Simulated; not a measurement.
**Metal on semiconductor: SiC/GaN/Hf**

Is SiC/GaN/Hf a contact for electrons or for holes? The semiconductor is SiC zinc blende(111), undoped, with its far face capped by hydrogen, and the metal is Hf hcp(0001), with GaN zinc blende(111) between them (whole bilayers). After relaxation the nearest pair at the metal is Hf–Ga at 3.10 Å, at a slant. The common net has a side of 3.097 Å, which strains the semiconductor by +0.0 %, the layer between by -3.7 % and the metal by -3.2 %, against typed lattice constants near PBE's. The first steps treat the bulk crystals alone.

Program: an electronic-structure code. Level of theory: PBE DFT, plane waves, PAW files, in the first sound run; inputs show where later runs differ. Results are calculated unless marked as measured.

Most raw output is cut from this account.

## 1. Starting point

It takes space group F-43m (No. 216, cubic). Conventional cell: a = 4.380 Å, b = 4.380 Å, c = 4.380 Å, α = 90.00°, β = 90.00°, γ = 90.00°. Si has 4 C at 1.90 Å nearest. Nearest to C lie 4 Si at 1.90 Å. Farther neighbours are not listed.

## 2. Layer spacing of the electrode, 6 atoms, electrode SiC zinc blende(111)

The electrode is held to the junction's net and relaxed along the normal; its spacing is used for the ideal lead layers.

Contents of input.yaml:

```yaml
crystal:
  lattice:
    - [3.097, 0.0, 0.0]
    - [-1.5485, 2.6820806755, 0.0]
    - [0.0, 0.0, 7.5866014998]
  atoms:
    - { symbol: Si, position: [0.0, 0.0, 0.0] }
    - { symbol: C, position: [0.0, 0.0, 0.25] }
    - { symbol: Si, position: [0.3333333333, 0.6666666667, 0.3333333333] }
    - { symbol: C, position: [0.3333333333, 0.6666666667, 0.5833333333] }
    - { symbol: Si, position: [0.6666666667, 0.3333333333, 0.6666666667] }
    - { symbol: C, position: [0.6666666667, 0.3333333333, 0.9166666667] }
kpoints:
  mp_grid: { grid: [12, 12, 4] }
scf:
  occupations: { method: fermi_dirac, width: 0.1 }
  max_iter: 150
hamiltonian:
  xc: pbe
relax:
  f_tol: 0.01
  max_steps: 40
  cell: { fix: [a, b, angles] }
```

Run with:

```console
> dft run input.yaml --threads 4 --pin off --max-ram 12288MiB --backend cpu --events-out ev --progress --plain --runs-dir out
```

It took 7 s on 4 threads of Arm Neoverse V1, shared host; peak memory 0.42 GiB.

Little changed from the start: no atom moved by 0.005 Å and no cell edge by 0.1 %.

Numbers from this step:

- free energy: -2661.4807 eV
- Fermi energy: 10.07 eV
- pressure: -0.01165 GPa

## 3. Layer spacing of the electrode, 2 atoms, electrode Hf hcp(0001)

System of this step: Hf. The structure is hexagonal, space group P6_3/mmc (No. 194). The conventional cell has a = 3.097 Å, b = 3.097 Å, c = 5.164 Å, α = 90.00°, β = 90.00°, γ = 120.00°. Nearest to Hf lie 12 Hf at 3.10 to 3.14 Å.

input.yaml, the sections that differ from step 2:

```yaml
crystal:
  lattice:
    - [3.097, 0.0, 0.0]
    - [-1.5485, 2.6820806755, 0.0]
    - [0.0, 0.0, 5.1637828125]
  atoms:
    - { symbol: Hf, position: [0.0, 0.0, 0.0] }
    - { symbol: Hf, position: [0.3333333333, 0.6666666667, 0.5] }
kpoints:
  mp_grid: { grid: [12, 12, 6] }
# scf, hamiltonian, relax: as in step 2
```

Wall time 5.6 s (4 threads); peak memory 0.4 GiB; 21 s of CPU time.

Relaxation path:

```csv
step,energy less that of the first step (eV),largest force component (eV/Å),pressure (GPa),volume (Å³)
1,0.0000,0.0000,5.77,42.89
2,-0.0002,0.0000,4.28,43.43
3,-0.0011,0.0000,4.94,43.18
4*,-0.0012,0.0000,4.94,43.18
```

Relaxation steps marked * repeat the geometry before them on a plane-wave basis chosen anew for their cell, so energy and pressure can jump there.

Forces are held to the 24 operations that the run works with; a distortion that breaks them can't arise in this run.

```csv
"conventional cell, symmetrised",before,after,change
a (Å),3.097,3.097,-0.0 %
b (Å),3.097,3.097,-0.0 %
c (Å),5.164,5.199,+0.7 %
volume (Å³/atom),21.45,21.59,+0.7 %
```

The relaxed structure:

```xyz
2
Lattice="3.0970 0.0000 0.0000 -1.5485 2.6821 0.0000 0.0000 0.0000 5.1989" Properties=species:S:1:pos:R:3 pbc="T T T"
Hf    0.0000    0.0000    0.0000
Hf    0.0000    1.7881    2.5994
```

Numbers from this step:

| Quantity | Value |
| --- | --- |
| free energy | -31442.6833 eV |
| Fermi energy | 20.65 eV |
| pressure | 4.942 GPa |

## 4. Relaxing the interfaces

System of this step: SiC/GaN/Hf. The cell holds 18 atoms: 3 C, 3 Si, 3 N, 3 Ga, 5 Hf and 1 H. Cell: a = 3.097 Å, b = 3.097 Å, c = 42.387 Å, α = 90.0°, β = 90.0°, γ = 120.0°. Vacuum lies along c.

The bonds at the contact set its dipole, and with it the barrier heights, so the interface is relaxed first in a short slab. The dipole correction removes the field between the unlike outer faces.

Contents of input.yaml:

```yaml
crystal:
  lattice:
    - [3.097, 0.0, 0.0]
    - [-1.5485, 2.6820806755, 0.0]
    - [0.0, 0.0, 42.3866654863]
  atoms:
    - { symbol: C, position: [0.0, 0.0, 0.1887386023] }
    - { symbol: Si, position: [0.33333333, 0.66666667, 0.2036540665] }
    - { symbol: C, position: [0.33333333, 0.66666667, 0.2484004591] }
    - { symbol: Si, position: [0.66666667, 0.33333333, 0.2633159233] }
    - { symbol: C, position: [0.66666667, 0.33333333, 0.3080623159] }
    - { symbol: Si, position: [0.0, 0.0, 0.3229777801] }
    - { symbol: "N", position: [0.0, 0.0, 0.3670954284] }
    - { symbol: Ga, position: [0.33333333, 0.66666667, 0.3829950124] }
    - { symbol: "N", position: [0.33333333, 0.66666667, 0.4306937644] }
    - { symbol: Ga, position: [0.66666667, 0.33333333, 0.4465933484] }
    - { symbol: "N", position: [0.66666667, 0.33333333, 0.4942921004] }
    - { symbol: Ga, position: [0.0, 0.0, 0.5101916844] }
    - { symbol: Hf, position: [0.33333333, 0.66666667, 0.56761011] }
    - { symbol: Hf, position: [0.0, 0.0, 0.628522932] }
    - { symbol: Hf, position: [0.33333333, 0.66666667, 0.6894357539] }
    - { symbol: Hf, position: [0.0, 0.0, 0.7503485758] }
    - { symbol: Hf, position: [0.33333333, 0.66666667, 0.8112613977] }
    - { symbol: H, position: [0.0, 0.0, 0.1627870445] }
kpoints:
  mp_grid: { grid: [8, 8, 1] }
scf:
  occupations: { method: fermi_dirac, width: 0.1 }
  max_iter: 150
hamiltonian:
  xc: pbe
efield:
  axis: 3
  dipole_correction: true
relax:
  f_tol: 0.04
  max_steps: 60
output:
  forces: true
```

It took 1.7 min on 4 threads; peak memory 1.3 GiB.

This run has no spin polarisation although its electron count is odd.

Relaxation path:

```csv
step,energy less that of the first step (eV),largest force component (eV/Å)
1,0.0000,2.4336
2,-0.3112,1.2613
3,-0.5011,0.7530
4,-0.4989,0.8231
5,-0.5283,0.0706
6,-0.5287,0.0205
```

Relaxation step 4 was tried and not accepted.

Forces are held to the 6 operations that the run works with; a distortion that breaks them can't arise in this run.

The atoms that moved most (Å):

```csv
atom,dx,dy,dz,length
Hf16,0.000,0.000,0.172,0.172
N11,0.000,0.000,-0.148,0.148
N9,0.000,0.000,-0.139,0.139
N7,0.000,0.000,-0.127,0.127
Hf13,0.000,0.000,0.123,0.123
Hf15,0.000,0.000,0.098,0.098
Hf14,0.000,0.000,0.055,0.055
Si6,0.000,0.000,-0.038,0.038
```

Numbers from this step:

| Item | Value |
| --- | --- |
| free energy | -93786.6955 eV |
| Fermi energy | 9.673 eV |

The largest force component on a free atom ends at 0.021 eV/Å. At one or more of this run's solves the program warned of density in the dipole ramp over its bound, where dipole, forces and levels can be off.

## 5. T(E) from the semiconductor into the metal, atomic planes in the barrier 4, gap between the electrodes 7.84 Å

This step: PBE DFT, plane waves, PAW files; ballistic transmission by layer matching between semi-infinite leads.

System of this step: SiC/GaN/Hf. The cell holds 37 atoms: 10 C, 10 Si, 2 N, 2 Ga, 12 Hf and 1 H. Its edges and angles: a = 3.097 Å, b = 3.097 Å, c = 88.850 Å, α = 90.0°, β = 90.0°, γ = 120.0°. Regions: left electrode, 20 atoms (10 C and 10 Si); barrier, 4 atoms (2 N and 2 Ga); right electrode, 12 atoms (12 Hf). Vacuum lies along c.

The semiconductor is one lead and the metal the other. The lead's open channels mark its band edges against the Fermi level.

Contents of input.yaml:

```yaml
crystal:
  lattice:
    - [3.097, 0.0, 0.0]
    - [-1.5485, 2.6820806755, 0.0]
    - [0.0, 0.0, 88.8503803547]
  atoms:
    - { symbol: C, position: [0.66666667, 0.33333333, 0.1699486253] }
    - { symbol: Si, position: [0.0, 0.0, 0.1770629374] }
    - { symbol: C, position: [0.0, 0.0, 0.1984085196] }
    - { symbol: Si, position: [0.33333333, 0.66666667, 0.2055228317] }
    - { symbol: C, position: [0.33333333, 0.66666667, 0.2268684139] }
    - { symbol: Si, position: [0.66666667, 0.33333333, 0.2339827259] }
    - { symbol: C, position: [0.66666667, 0.33333333, 0.2553283081] }
    - { symbol: Si, position: [0.0, 0.0, 0.2624426202] }
    - { symbol: C, position: [0.0, 0.0, 0.2837882024] }
    - { symbol: Si, position: [0.33333333, 0.66666667, 0.2909025145] }
    - { symbol: C, position: [0.33333333, 0.66666667, 0.3122480967] }
    - { symbol: Si, position: [0.66666667, 0.33333333, 0.3193624088] }
    - { symbol: C, position: [0.66666667, 0.33333333, 0.3407079909] }
    - { symbol: Si, position: [0.0, 0.0, 0.347822303] }
    - { symbol: C, position: [0.0, 0.0, 0.3691678852] }
    - { symbol: Si, position: [0.33333333, 0.66666667, 0.3762821973] }
    - { symbol: C, position: [0.33333333, 0.66666667, 0.3976277795] }
    - { symbol: Si, position: [0.66666667, 0.33333333, 0.4047420916] }
    - { symbol: C, position: [0.66666667, 0.33333333, 0.4262132716] }
    - { symbol: Si, position: [0.0, 0.0, 0.4330072828] }
    - { symbol: "N", position: [0.0, 0.0, 0.4530501381] }
    - { symbol: Ga, position: [0.33333333, 0.66666667, 0.4619290419] }
    - { symbol: "N", position: [0.33333333, 0.66666667, 0.4832601337] }
    - { symbol: Ga, position: [0.66666667, 0.33333333, 0.4927448985] }
    - { symbol: Hf, position: [0.0, 0.0, 0.521287814] }
    - { symbol: Hf, position: [0.66666667, 0.33333333, 0.5495842444] }
    - { symbol: Hf, position: [0.0, 0.0, 0.5791242421] }
    - { symbol: Hf, position: [0.66666667, 0.33333333, 0.6083806306] }
    - { symbol: Hf, position: [0.0, 0.0, 0.637637019] }
    - { symbol: Hf, position: [0.66666667, 0.33333333, 0.6668934075] }
    - { symbol: Hf, position: [0.0, 0.0, 0.6961497959] }
    - { symbol: Hf, position: [0.66666667, 0.33333333, 0.7254061844] }
    - { symbol: Hf, position: [0.0, 0.0, 0.7546625728] }
    - { symbol: Hf, position: [0.66666667, 0.33333333, 0.7839189612] }
    - { symbol: Hf, position: [0.0, 0.0, 0.8131753497] }
    - { symbol: Hf, position: [0.66666667, 0.33333333, 0.8424317381] }
    - { symbol: H, position: [0.66666667, 0.33333333, 0.1575682619] }
kpoints:
  mp_grid: { grid: [12, 12, 1] }
scf:
  occupations: { method: fermi_dirac, width: 0.1 }
  max_iter: 150
hamiltonian:
  xc: pbe
efield:
  axis: 3
  dipole_correction: true
output:
  transmission:
    kmesh: [18, 18]
    e_range: [-2.5, 2.5]
    de: 0.05
    leads: [[8, 10], [30, 32]]
  dos: { projected: true, e_range: [-6, 5], de: 0.05 }
  write_potential: true
  write_density: true
  volumetric_format: npy
  elf: true
```

The job ended after 9.2 min (4 threads; peak memory 6.2 GiB; 36 min of CPU time).

This step gave:

```yaml
free_energy: -205878.4182 eV
fermi_energy: 9.950 eV
level_to_which_the_leads_are_filled: 0 eV from the Fermi level
transmission_at_the_fermi_level_a_spin_zone_mean: 0
channels_of_the_lower_lead: 0
channels_of_the_upper_lead: 0.6296
potential_step_in_the_lower_lead: 42 meV
potential_step_in_the_upper_lead: 8 meV
work_function_upper_face: 4.432 eV
work_function_lower_face: 2.884 eV
dipole_moment: -0.07105 e·Å
dipole_field: -0.01742 V/Å
```

One spin. The transmission, zone mean by energy, zero at the Fermi level:

```csv
energy (eV),"transmission, zone mean"
-2.400,0.0364
-2.200,0.0105
-2.000,0.00245
-1.800,1.2e-4
-1.600,0
-1.400,0
-1.200,0
-1.000,0
-0.800,0
-0.600,0
-0.400,0
-0.200,0
0.000,0
0.200,0
0.400,0
0.600,0
0.800,0.0204
1.000,0.0332
1.200,0.0158
1.400,0.0743
1.600,0.117
1.800,0.158
2.000,0.168
2.200,0.120
2.400,0.0643
```

One spin. Table of open channels, zone mean by energy, zero at the Fermi level:

```csv
energy (eV),lower lead,upper lead
-2.50,1.21,0.667
-2.35,0.972,0.639
-2.25,0.861,0.583
-2.10,0.676,0.627
-1.95,0.509,0.590
-1.80,0.435,0.552
-1.70,0.306,0.491
-1.55,0.157,0.664
-1.40,0.0648,0.719
-1.30,0,0.941
-1.15,0,1.12
-1.00,0,1.25
-0.90,0,1.31
-0.75,0,1.34
-0.60,0,1.01
-0.45,0,0.481
-0.35,0,0.5
-0.20,0,0.451
-0.05,0,0.648
0.00,0,0.630
0.05,0.00926,0.667
0.20,0.0278,1.06
0.35,0.0648,1.23
0.45,0.0648,1.23
0.60,0.120,1.26
0.75,0.176,1.22
0.90,0.176,1.18
1.00,0.213,1.06
1.15,0.306,0.935
1.30,0.306,0.790
1.40,0.343,0.765
1.55,0.361,0.793
1.70,0.472,0.830
1.80,0.509,0.886
1.95,0.528,0.948
2.10,0.602,1.11
2.25,0.639,1.15
2.35,0.639,1.05
2.50,0.806,1.05
```

Projected DOS an atom over height of the atomic layer and energy from the Fermi level. Layers: H C Si C Si C Si C Si C Si C Si C Si C Si C Si C Si N Ga N Ga Hf Hf Hf Hf Hf Hf Hf Hf Hf Hf Hf Hf; projections on atoms miss part of the total, and the computed bands can run out at the top of the range; a column is the mean of 3 neighbouring layers, the last of those left over.

Ten even steps from '_' (0.00 states/eV) to '@' (1.92 states/eV), each cell a mean:
```
______________..::::::::::
................--------==
............::::----::--**
................::------**
____________..__::------++
________________--======++
________________++++++++==
________________--++**++==
________________==######%%
________________==**##**@@
________________::------%%
________________==######++
______________..==++++****
__..__..______..====------
..::..::....__..::======--
..--::--::::..::------==--
..--::--::--::::::------::
..--::--::--::--..----::..
..--::--::::::--..........
..::::::::--::--..........
..::..::..::::::__________
................__________
```
Columns: height of the atomic layer (Å) from 14.9 to 74.8 (not evenly spaced); rows upwards: energy from the Fermi level (eV) from -6 to 5.

Electrostatic potential energy in the ca plane at fractional y = 0.333, with atoms of C and Si and Ga and Hf and H within 0.2 Å of it. With pseudopotentials it is smooth inside the atoms' cores, unlike the true potential.

Ten even steps from '0' (-37 eV) to '9' (12 eV), each cell a mean:
```
99999999998744789778899999989999865689998889
99999999997200277104899999999998645568999999
99999999996000165002899999999998555558999999
99999999997300377215899999999999654569999999
99999889999755789878899999889999866689998889
89998778999888999987789998778999999999986668
89987778999999999987789987778999999999976567
89998888999888999987789998778999998999987678
```
Columns run along c (16.0 Å, from fractional 0.35 to 0.53 of the cell; values clipped at the 3rd and 97th percentile), rows up along a (3.1 Å). Atoms in or near the plane, at fractional coordinates: Si at (0.40, 0.67), C at (0.43, 0.67), Ga at (0.49, 0.67).

ELF in the ca plane at fractional y = 0.333, with atoms of C and Si and Ga and Hf and H within 0.2 Å of it. It is the smooth field of the valence electrons, not physical close to the nuclei.

Ten even steps from '0' (0.02) to '9' (0.91), each cell a mean:
```
31135531136874467889721133211123221235521223
30001110014321599557730000000001100125754456
30000000012123699315630000000001101025865677
30001110024432588668730001100011210135753456
31245642136875456789721233211123322235421122
33579973346786212567423565321246652223212321
34689984346775101244224676321256763112113431
33578963246886213577522465321245642223212321
```
Columns run along c (16.0 Å, from fractional 0.35 to 0.53 of the cell), rows up along a (3.1 Å). Atoms in or near the plane, at fractional coordinates: Si at (0.40, 0.67), C at (0.43, 0.67), Ga at (0.49, 0.67).

Valence density in the ca plane at fractional y = 0.333, with atoms of C and Si and Ga and Hf and H within 0.2 Å of it. It is the smooth field of the valence electrons, not physical close to the nuclei.

Ten even steps from '0' (0.0 e/Å³) to '9' (1.8 e/Å³), each cell a mean:
```
00000000000000000000012354210011110011221112
00000000000000000000256896310000000001111235
00000000000000000000499997310000000001100247
00000000000000000000245786210000000001211235
00000000000000000000011343210011110011221112
00000000000000000000000122111123321112221000
00000000000000000000000111111134421112221000
00000000000000000000000122111123321112221101
```
Columns run along c (16.0 Å, from fractional 0.07 to 0.25 of the cell), rows up along a (3.1 Å). Atoms in or near the plane, at fractional coordinates: C at (0.17, 0.67), Si at (0.23, 0.67), H at (0.16, 0.67).

The semiconductor's channels close between -1.40 and +0.05 eV. In the worse lead the potential repeats within 42 meV, which the program flags as too much for a lead, so a field runs through the lead, as a polar stacking gives, or the lead is short.

(Part 1 of 3 ends here.)

[Logs are printed without paths, hosts, clocks, repeated set-up lines and the standing remarks that a program may print on its own settings, such as how far it seeks lower states.]

[Hosts, paths, dates, database ids (printed as entryN), source tags and the programs' standing remarks are cut or masked in the printed files.]
